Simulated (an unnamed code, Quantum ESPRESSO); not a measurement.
# Ru (P6_3/mmc): electron–phonon coupling with Quantum ESPRESSO

Wanted: phonons, linewidths and couplings of Ru (P6_3/mmc) from a second program. The first relaxation steps of the session are not shown, so no cell shown is the starting entry, unless a step says so.

Method: DFT PBE, scalar-relativistic, plane waves, PAW, in the first sound run; inputs show where later runs differ, in the unnamed code and Quantum ESPRESSO 7.5.

**1. The cell after earlier relaxation steps**

Symmetry: P6_3/mmc, No. 194, hexagonal system. Conventional cell: a = 2.720 Å, b = 2.720 Å, c = 4.296 Å, α = 90.00°, β = 90.00°, γ = 120.00°. Nearest to Ru lie 12 Ru at 2.66 to 2.72 Å.

As a file:

```cif
data_structure
_symmetry_space_group_name_H-M 'P 1'
_symmetry_Int_Tables_number 1
_cell_length_a 2.7200
_cell_length_b 2.7200
_cell_length_c 4.2960
_cell_angle_alpha 90.000
_cell_angle_beta 90.000
_cell_angle_gamma 120.000
_cell_volume 27.53
loop_
_atom_site_label
_atom_site_type_symbol
_atom_site_fract_x
_atom_site_fract_y
_atom_site_fract_z
_atom_site_occupancy
Ru1 Ru 0.33333 0.66667 0.25000 1
Ru2 Ru 0.66667 0.33333 0.75000 1
```

**2. Relaxing tightly for phonons**

Residual forces and stress shift phonon frequencies, so the cell is relaxed again, with tight thresholds and the mesh and smearing of this input. Earlier relaxation steps are not shown.

input.yaml

```yaml
crystal:
  lattice:
    - [2.7200349949, 0.0, 0.0]
    - [-1.3600174974, 2.3556194047, 0.0]
    - [0.0, 0.0, 4.2959618961]
  atoms:
    - { symbol: Ru, position: [0.3333333333, 0.6666666667, 0.25] }
    - { symbol: Ru, position: [0.6666666667, 0.3333333333, 0.75] }
kpoints:
  mp_grid: { grid: [12, 12, 8] }
hamiltonian:
  xc: pbe
scf:
  occupations: { method: methfessel_paxton, width: 0.2 }
output:
  forces: true
  stress: true
  eigenvalues: true
relax:
  adjacent_minimum: "off"
  f_tol: 0.001
  max_steps: 60
  cell: { stress_tol: 0.01 }
```

On the command line:

```bash
dft run input.yaml --threads 4 --pin off --max-ram 8192MiB --backend cpu --events-out ev --progress --plain --runs-dir out
```

Numbers of over 12 decimals in the logs are rounded to 6 here.

What it wrote:

```text
[the first part of the log is left out]
  E_hartree    = 817.052767
  E_xc         = -381.021249
  E_vxc        = -478.356463  (∫ρ·V_xc dr)
  E_paw        = -6921.280754  (= ΣΔE_a)
  E_vpaw       = -443.052401  (= ΣTr[D̂ρ^β])
  E_aug_tail   = -0.000378  (compensation charges beyond the density's cutoff)
  E_ewald      = -4442.224212
  E_smearing   = -0.000879  (= −TS)
  E_closure    = 0.000000  (closes the sum)
  Σ components = -11757.388119   (vs F -11757.388119, Δ=0.00e0)
--- Forces (eV/Å), atoms counted from 1 ---
  atom   1  Ru     0.00000000     0.00000000     0.00000000
  atom   2  Ru    -0.00000000    -0.00000000     0.00000000
  max |Σ_I F_I| component: 0.00e0 eV/Å
--- Stress (GPa, compression-positive) ---
        0.000420      -0.000000       0.000000
       -0.000000       0.000420       0.000000
        0.000000       0.000000       0.001132
  P = ⅓ Tr σ = 0.0007 GPa (0.007 kbar)
--- Band table (eV; the first three rows and the last of 95) ---
  k-point 0: bands = ["-49.9720", "-49.7768", "-20.4347", "-19.5457", "-19.5457", "-19.3808", "-19.3808", "-19.3336", "15.2326", "17.0384", "20.5881", "20.5881", "20.7807", "21.2585", "21.2585", "21.7629", "21.7629", "24.2986", "24.2986", "24.4353", "33.3056", "37.9274", "40.4139", "41.0162"]
  k-point 1: bands = ["-49.9647", "-49.7844", "-20.3946", "-19.5395", "-19.5395", "-19.3872", "-19.3872", "-19.3775", "15.4053", "17.0946", "20.4888", "20.4888", "20.6955", "21.1575", "21.1575", "21.9973", "21.9973", "23.8634", "24.3068", "24.3068", "34.0586", "37.5989", "40.5376", "41.0718"]
  k-point 2: bands = ["-49.9438", "-49.8058", "-20.2797", "-19.5218", "-19.5218", "-19.5016", "-19.4052", "-19.4052", "15.8916", "17.2325", "20.3520", "20.3520", "20.4858", "20.9128", "20.9128", "22.5177", "22.5177", "22.5996", "24.2669", "24.2669", "35.8482", "37.2120", "39.5899", "42.1877"]
  k-point 94: bands = ["-49.7628", "-49.7628", "-20.2061", "-20.2061", "-19.9542", "-19.9542", "-19.5249", "-19.5249", "18.5301", "18.5301", "19.1007", "19.1007", "20.4643", "20.4643", "21.9770", "21.9770", "24.3384", "24.3384", "31.4546", "31.4546", "33.6977", "33.6977", "34.4133", "34.4133"]
--- Relaxed structure (3 steps of the walk, 3 accepted, 1 SCFs on fresh bases) ---
  F+E_penalty+E_count = -11757.38811896 eV   max|allowed force component| = 2.776e-17 eV/Å   (the final SCF, on the basis selected at the relaxed cell)
  cell:  # Å, volume = 27.5207 Å³
    - [2.719608, -2.8862819974651458e-11, 0]
    - [-1.359804, 2.355250, 0]
    - [0, 0, 4.296509]
  atoms:
    - { symbol: Ru, position: [0.333333, 0.666667, 0.25] }
    - { symbol: Ru, position: [0.666667, 0.333333, 0.75] }
```

Run time: 2 s. Hardware: 4 threads of Intel Xeon Platinum 8559C (Emerald Rapids), shared host; peak memory 0.42 GiB; 6.9 s of CPU time.

Little changed from the start: no atom moved by 0.005 Å and no cell edge by 0.1 %.

This step gave:

```
pressure          : 6.58e-4 GPa
volume per atom   : 13.76 Å³
metallic on mesh  : yes
gap on the k-mesh : 0 eV
```

The largest force is now zero by symmetry and the largest stress component 0.0011 GPa.

**3. Second program, ground state**

ph.x needs a tightly converged ground state on the same k mesh; the cell is that of the step before.

This step: DFT PBE, scalar-relativistic, plane waves, GBRV ultrasoft pseudopotentials (Quantum ESPRESSO 7.5).

pw.in

```
 &control
    calculation='scf',
    prefix='x',
    outdir='./tmp',
    pseudo_dir='./pseudo',
    tprnfor=.true.,
    tstress=.true.,
 /
 &system
    ibrav=4,
    celldm(1)=5.13931425,
    celldm(3)=1.57982675,
    nat=2,
    ntyp=1,
    ecutwfc=45.0,
    ecutrho=360.0,
    occupations='smearing',
    smearing='fd',
    degauss=0.00734986,
    nbnd=26,
 /
 &electrons
    conv_thr=1.0d-11,
    mixing_beta=0.5,
 /
ATOMIC_SPECIES
 Ru    101.0700  Ru.upf
ATOMIC_POSITIONS crystal
 Ru     0.333333333   0.666666667   0.250000000
 Ru     0.666666667   0.333333333   0.750000000
K_POINTS automatic
 12 12 8 0 0 0
```

On the command line:

```bash
OMP_NUM_THREADS=1 mpirun -n 4 pw.x -nk 4 -in pw.in > pw.x.log
```

What it wrote:

```text
Program PWSCF v.7.5

     This program is part of the open-source Quantum ESPRESSO suite
     for quantum simulation of materials; please cite
         "P. Giannozzi et al., J. Phys.:Condens. Matter 21 395502 (2009);
         "P. Giannozzi et al., J. Phys.:Condens. Matter 29 465901 (2017);
         "P. Giannozzi et al., J. Chem. Phys. 152 154105 (2020);
     in publications or presentations arising from this work. More details at

     G-vector sticks info
     --------------------
     sticks:   dense  smooth     PW     G-vecs:    dense   smooth      PW
     Sum         649     313    109                21433     7535    1387

     Using Slab Decomposition

     bravais-lattice index     =            4
     lattice parameter (alat)  =       5.1393  a.u.
     unit-cell volume          =     185.7187 (a.u.)^3
     number of atoms/cell      =            2
     number of atomic types    =            1
     number of electrons       =        32.00
     number of Kohn-Sham states=           26
     kinetic-energy cutoff     =      45.0000  Ry
     charge density cutoff     =     360.0000  Ry
     scf convergence threshold =      1.0E-11
     mixing beta               =       0.5000
     number of iterations used =            8  plain     mixing
     Exchange-correlation= SLA  PW   PBE  PBE
                           (   1   4   3   4   0   0   0)

     celldm(1)=   5.139314  celldm(2)=   0.000000  celldm(3)=   1.579827
     celldm(4)=   0.000000  celldm(5)=   0.000000  celldm(6)=   0.000000

     crystal axes: (cart. coord. in units of alat)
               a(1) = (   1.000000   0.000000   0.000000 )
               a(2) = (  -0.500000   0.866025   0.000000 )
               a(3) = (   0.000000   0.000000   1.579827 )

     reciprocal axes: (cart. coord. in units 2 pi/alat)
               b(1) = (  1.000000  0.577350 -0.000000 )
               b(2) = (  0.000000  1.154701  0.000000 )
               b(3) = (  0.000000 -0.000000  0.632981 )

     PseudoPot. # 1 for Ru read from file:
     ./pseudo/Ru.upf
     Pseudo is Ultrasoft + core correction, Zval = 16.0
     Using radial grid of  967 points,  6 beta functions with:
                l(1) =   0
                l(2) =   0
                l(3) =   1
                l(4) =   1
                l(5) =   2
                l(6) =   2
     Q(r) pseudized with  8 coefficients,  rinner =    1.300   1.300   1.300
                                                       1.300   1.300

     atomic species   valence    mass     pseudopotential
     Ru               16.00   101.07000     Ru( 1.00)

     24 Sym. Ops., with inversion, found (12 have fractional translation)

   Cartesian axes

     site n.     atom                  positions (alat units)
         1        Ru     tau(   1) = (  -0.0000000   0.5773503   0.3949567  )
         2        Ru     tau(   2) = (   0.5000000   0.2886751   1.1848701  )

     number of k points=    95  Fermi-Dirac smearing, width (Ry)=  0.0073
                       cart. coord. in units 2pi/alat
        k(    1) = (   0.0000000   0.0000000   0.0000000), wk =   0.0017361
        k(    2) = (   0.0000000   0.0000000   0.0791226), wk =   0.0034722
        k(    3) = (   0.0000000   0.0000000   0.1582452), wk =   0.0034722
        k(    4) = (   0.0000000   0.0000000   0.2373678), wk =   0.0034722
        k(    5) = (   0.0000000   0.0000000  -0.3164904), wk =   0.0017361
        k(    6) = (   0.0000000   0.0962250   0.0000000), wk =   0.0104167
        k(    7) = (   0.0000000   0.0962250   0.0791226), wk =   0.0208333
        k(    8) = (   0.0000000   0.0962250   0.1582452), wk =   0.0208333
        k(    9) = (   0.0000000   0.0962250   0.2373678), wk =   0.0208333
        k(   10) = (   0.0000000   0.0962250  -0.3164904), wk =   0.0104167
        k(   11) = (   0.0000000   0.1924501   0.0000000), wk =   0.0104167
        k(   12) = (   0.0000000   0.1924501   0.0791226), wk =   0.0208333
        k(   13) = (   0.0000000   0.1924501   0.1582452), wk =   0.0208333
        k(   14) = (   0.0000000   0.1924501   0.2373678), wk =   0.0208333
        k(   15) = (   0.0000000   0.1924501  -0.3164904), wk =   0.0104167
        k(   16) = (   0.0000000   0.2886751   0.0000000), wk =   0.0104167
[...]
k(   88) = (   0.2500000   0.5292377   0.1582452), wk =   0.0416667
        k(   89) = (   0.2500000   0.5292377   0.2373678), wk =   0.0416667
        k(   90) = (   0.2500000   0.5292377  -0.3164904), wk =   0.0208333
        k(   91) = (   0.3333333   0.5773503   0.0000000), wk =   0.0034722
        k(   92) = (   0.3333333   0.5773503   0.0791226), wk =   0.0069444
        k(   93) = (   0.3333333   0.5773503   0.1582452), wk =   0.0069444
        k(   94) = (   0.3333333   0.5773503   0.2373678), wk =   0.0069444
        k(   95) = (   0.3333333   0.5773503  -0.3164904), wk =   0.0034722

     Dense  grid:    21433 G-vectors     FFT dimensions: (  32,  32,  50)

     Smooth grid:     7535 G-vectors     FFT dimensions: (  24,  24,  36)

     Check: negative core charge=   -0.000001

     Initial potential from superposition of free atoms

     starting charge      30.0000, renormalised to      32.0000

     negative rho (up, down):  1.527E-01 0.000E+00
     Starting wfcs are   26 randomized atomic wfcs

     Self-consistent Calculation

     iteration #  1     ecut=    45.00 Ry     beta= 0.50
     Davidson diagonalization with overlap
     ethr =  1.00E-02,  avg # of iterations =  4.9

     negative rho (up, down):  1.488E-01 0.000E+00

     total energy              =    -387.93580115 Ry
     estimated scf accuracy    <       2.49074841 Ry

     iteration #  2     ecut=    45.00 Ry     beta= 0.50
     Davidson diagonalization with overlap
     ethr =  7.78E-03,  avg # of iterations =  2.0

     negative rho (up, down):  1.494E-01 0.000E+00

     total energy              =    -388.51391886 Ry
     estimated scf accuracy    <       0.02892704 Ry

     iteration #  3     ecut=    45.00 Ry     beta= 0.50
     Davidson diagonalization with overlap
     ethr =  9.04E-05,  avg # of iterations =  2.6

     negative rho (up, down):  1.489E-01 0.000E+00

     total energy              =    -388.52033865 Ry
     estimated scf accuracy    <       0.00056082 Ry

     iteration #  4     ecut=    45.00 Ry     beta= 0.50
     Davidson diagonalization with overlap
     ethr =  1.75E-06,  avg # of iterations =  4.5

     negative rho (up, down):  1.487E-01 0.000E+00

     total energy              =    -388.52041722 Ry
     estimated scf accuracy    <       0.00000811 Ry

[...]
iteration # 10     ecut=    45.00 Ry     beta= 0.50
     Davidson diagonalization with overlap
     ethr =  1.00E-13,  avg # of iterations =  1.9

     negative rho (up, down):  1.483E-01 0.000E+00

     End of self-consistent calculation

          k = 0.0000 0.0000 0.0000 (   965 PWs)   bands (ev):

   -49.7663 -49.5721 -20.2228 -19.3336 -19.3336 -19.1690 -19.1690 -19.1239
    15.4615  17.2730  20.8257  20.8257  21.0164  21.4958  21.4958  21.9986
    21.9986  24.5327  24.5327  24.6581  33.5338  38.1855  40.6839  41.2833
    45.8482  45.8485

          k = 0.0000 0.0000 0.0791 (   965 PWs)   bands (ev):

   -49.7591 -49.5796 -20.1828 -19.3274 -19.3274 -19.1753 -19.1753 -19.1677
    15.6342  17.3292  20.7264  20.7264  20.9311  21.3948  21.3948  22.2328
    22.2328  24.0871  24.5412  24.5412  34.2865  37.8556  40.8042  41.3493
    44.5547  44.5547

          k = 0.0000 0.0000 0.1582 (   959 PWs)   bands (ev):

   -49.7383 -49.6009 -20.0681 -19.3097 -19.3097 -19.2915 -19.1933 -19.1933
    16.1205  17.4666  20.5899  20.5899  20.7209  21.1501  21.1501  22.7531
    22.7531  22.8252  24.5019  24.5019  36.0761  37.4664  39.8527  42.4621
    43.7311  43.7311

          k = 0.0000 0.0000 0.2374 (   972 PWs)   bands (ev):

   -49.7070 -49.6327 -19.8944 -19.4744 -19.2831 -19.2831 -19.2201 -19.2201
    16.7987  17.5669  20.5412  20.5577  20.5577  20.8743  20.8743  21.5354
    23.3542  23.3542  24.3040  24.3040  37.4197  37.8456  39.4094  42.6081
    43.5692  43.5692

          k = 0.0000 0.0000-0.3165 (   954 PWs)   bands (ev):

   -49.6700 -49.6700 -19.6863 -19.6863 -19.2516 -19.2516 -19.2516 -19.2516
    17.3828  17.3828  20.6589  20.6589  20.6589  20.6589  20.7105  20.7105
    23.9053  23.9053  23.9053  23.9053  37.7303  37.7303  41.1067  41.1067
    44.0796  44.0796

          k = 0.0000 0.0962 0.0000 (   961 PWs)   bands (ev):

   -49.7569 -49.5685 -20.2002 -19.3811 -19.3497 -19.2183 -19.1755 -19.1345
[...]
44.2390  44.5463

          k = 0.0000 0.0962 0.0791 (   953 PWs)   bands (ev):

[...]
43.4170  44.0978

          k = 0.0000 0.0962 0.1582 (   965 PWs)   bands (ev):

[...]
43.1175  43.5592

          k = 0.0000 0.0962 0.2374 (   972 PWs)   bands (ev):

[...]
43.1024  43.5614

          k = 0.0000 0.0962-0.3165 (   966 PWs)   bands (ev):

[...]
43.5064  43.5064

          k = 0.0000 0.1925 0.0000 (   947 PWs)   bands (ev):

[...]
42.4601  42.5350

          k = 0.0000 0.1925 0.0791 (   960 PWs)   bands (ev):

[...]
42.5594  42.8108

          k = 0.0000 0.1925 0.1582 (   957 PWs)   bands (ev):

[...]
42.7490  43.5434

          k = 0.0000 0.1925 0.2374 (   957 PWs)   bands (ev):

[...]
43.1974  43.2883

          k = 0.0000 0.1925-0.3165 (   956 PWs)   bands (ev):

[...]
42.8803  42.8803

          k = 0.0000 0.2887 0.0000 (   956 PWs)   bands (ev):

[...]
k = 0.0000 0.2887 0.0791 (   961 PWs)   bands (ev):

[...]
k = 0.0000 0.2887 0.1582 (   946 PWs)   bands (ev):

[...]
k = 0.0000 0.2887 0.2374 (   941 PWs)   bands (ev):

[...]
k = 0.0000 0.2887-0.3165 (   940 PWs)   bands (ev):

[...]
k = 0.0000 0.3849-0.3165 (   946 PWs)   bands (ev):

[...]
k = 0.0000 0.4811-0.3165 (   946 PWs)   bands (ev):

[...]
k = 0.0000-0.5774 0.0000 (   932 PWs)   bands (ev):

[...]
k = 0.0000-0.5774 0.0791 (   924 PWs)   bands (ev):

[...]
k = 0.0000-0.5774 0.1582 (   938 PWs)   bands (ev):

[...]
k = 0.0000-0.5774 0.2374 (   930 PWs)   bands (ev):

[...]
k = 0.0000-0.5774-0.3165 (   940 PWs)   bands (ev):

[...]
k = 0.0833 0.1443-0.3165 (   958 PWs)   bands (ev):

[...]
k = 0.0833 0.2406-0.3165 (   942 PWs)   bands (ev):

[...]
k = 0.0833 0.3368-0.3165 (   942 PWs)   bands (ev):

[...]
k = 0.0833 0.4330-0.3165 (   948 PWs)   bands (ev):

[...]
k = 0.0833 0.5292-0.3165 (   940 PWs)   bands (ev):

[...]
k = 0.1667 0.2887-0.3165 (   948 PWs)   bands (ev):

[...]
k = 0.1667 0.3849-0.3165 (   952 PWs)   bands (ev):

[...]
k = 0.1667 0.4811-0.3165 (   944 PWs)   bands (ev):

[...]
k = 0.1667 0.5774-0.3165 (   936 PWs)   bands (ev):

[...]
k = 0.2500 0.4330-0.3165 (   942 PWs)   bands (ev):

[...]
k = 0.2500 0.5292 0.0000 (   944 PWs)   bands (ev):

[...]
k = 0.2500 0.5292 0.0791 (   947 PWs)   bands (ev):

[...]
k = 0.2500 0.5292 0.1582 (   947 PWs)   bands (ev):

[...]
40.0912  41.8414

          k = 0.2500 0.5292 0.2374 (   945 PWs)   bands (ev):

[...]
41.3151  42.6308

          k = 0.2500 0.5292-0.3165 (   942 PWs)   bands (ev):

[...]
42.3288  42.3288

          k = 0.3333 0.5774 0.0000 (   942 PWs)   bands (ev):

[...]
39.0400  39.0400

          k = 0.3333 0.5774 0.0791 (   948 PWs)   bands (ev):

[...]
39.6103  40.5491

          k = 0.3333 0.5774 0.1582 (   942 PWs)   bands (ev):

[...]
18.3557  18.9372  18.9372  19.6909  20.6359  20.6359  22.1675  23.5526
    24.4909  24.4909  30.9408  30.9408  31.6929  35.8436  36.1203  36.1203
    40.9626  42.1158

          k = 0.3333 0.5774 0.2374 (   948 PWs)   bands (ev):

   -49.5582 -49.5582 -19.9700 -19.9700 -19.8079 -19.6737 -19.3389 -19.3389
    18.8141  18.8141  18.8480  19.6213  20.6786  20.6786  22.0895  22.7167
    24.5525  24.5525  31.4111  31.4111  32.8287  34.9255  35.0897  35.0897
    42.6202  43.3683

          k = 0.3333 0.5774-0.3165 (   954 PWs)   bands (ev):

   -49.5582 -49.5582 -19.9933 -19.9933 -19.7411 -19.7411 -19.3141 -19.3141
    18.7645  18.7645  19.3345  19.3345  20.6979  20.6979  22.2121  22.2121
    24.5717  24.5717  31.6790  31.6790  33.9251  33.9251  34.6422  34.6422
    43.8848  43.8848

     the Fermi energy is    23.3953 ev

!    total energy              =    -388.52042097 Ry
     estimated scf accuracy    <          5.3E-12 Ry
     smearing contrib. (-TS)   =      -0.00366334 Ry
     internal energy E=F+TS    =    -388.51675762 Ry

     The total energy is F=E-TS. E is the sum of the following terms:
     one-electron contribution =     -67.14434980 Ry
     hartree contribution      =      56.99601419 Ry
     xc contribution           =     -51.87096488 Ry
     ewald contribution        =    -326.49745713 Ry

     convergence has been achieved in  10 iterations

     negative rho (up, down):  1.483E-01 0.000E+00

     Forces acting on atoms (cartesian axes, Ry/au):

     atom    1 type  1   force =    -0.00000000   -0.00000000    0.00000000
     atom    2 type  1   force =     0.00000000    0.00000000    0.00000000

     Total force =     0.000000     Total SCF correction =     0.000000

     Computing stress (Cartesian axis) and pressure

     negative rho (up, down):  1.483E-01 0.000E+00
          total   stress  (Ry/bohr**3)                   (kbar)     P=       -3.32
  -0.00002164   0.00000000   0.00000000           -3.18        0.00        0.00
  -0.00000000  -0.00002164   0.00000000           -0.00       -3.18        0.00
   0.00000000   0.00000000  -0.00002444            0.00        0.00       -3.60

     Writing all to output data dir ./tmp/x.save/ :
     XML data file, charge density, pseudopotentials, collected wavefunctions

   JOB DONE.
```

Numbers from this step:

```yaml
pressure: -0.332 GPa
```

With these potentials, mesh and smearing the cell is at -0.33 GPa.

(Continued in part 2 of 4.)

[Logs are printed without paths, hosts, clocks, repeated set-up lines and the standing remarks that a program may print on its own settings, such as how far it seeks lower states.]

[Hosts, paths, dates, database ids (printed as entryN), source tags and the programs' standing remarks are cut or masked in the printed files.]
